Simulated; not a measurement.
Some values are withheld and marked by numbers in brackets.

**Stack of Al2SSe under H-SiSi-F chair, unshifted in a perpendicular field**

The cell holds 8 atoms: 1 Se, 2 Al, 1 S, 1 F, 2 Si and 1 H. Its edges and angles: a = 3.757 Å, b = 3.757 Å, c = 29.119 Å, α = 90.0°, β = 90.0°, γ = 120.0°. Regions: layer 1: Al2SSe, 4 atoms (1 Se, 2 Al and 1 S); layer 2: H-SiSi-F chair, 4 atoms (1 F, 2 Si and 1 H). Vacuum lies along c.

```
method                                     : plane-wave DFT, r2SCAN-D4, built-in PAW (and 9 further levels or steps)
program                                    : unnamed code
settings of one run                        : cutoff 500 eV, 18×18×1 k-mesh, smearing width 0.05 eV, 2 layers, stack of Al2SSe under H-SiSi-F chair, unshifted, PAW set soft 2
cost                                       : 17 runs, 13 min in all on 4 threads of Intel Xeon Platinum 8259CL at 2.50GHz (Skylake/Cascade Lake), shared host (the runs of this entry)
notes                                      : The program’s warnings: xc potential rough in thin density. Across the functionals the thickness runs from 9.83 to 10.42 Å; those runs use a coarser k-mesh, so they are to be compared with each other. Semilocal functionals give gaps that are too small, and excitons are not included. Spin-orbit coupling is left out.
gap without field                          : 1.18 eV
ionisation energy, upper face              : 4.03 eV
electron affinity, upper face              : 2.85 eV
step between the vacuum levels             : [1]
equivalent conductor thickness, atoms held : 10.00 Å
equivalent conductor thickness, LDA        : 10.4 Å
equivalent conductor thickness, PBE        : 10.3 Å
equivalent conductor thickness, r2SCAN     : 10.0 Å
equivalent conductor thickness, HSE06      : 9.83 Å
```

Q: Give the missing entries.

[1] step between the vacuum levels (Al2SSe under H-SiSi-F chair, AA): -2.01 eV. The two faces differ: the vacuum level above lies 2.01 eV lower than the one below.

[Logs are printed without paths, hosts, clocks, repeated set-up lines and the standing remarks that a program may print on its own settings, such as how far it seeks lower states.]

[Hosts, paths, dates, database ids (printed as entryN), source tags and the programs' standing remarks are cut or masked in the printed files.]

[Maps of the electrostatic potential energy from the program leave out the sawtooth potential of an applied field or a dipole correction, so their vacuum need not be flat; planar profiles and work functions include it.]
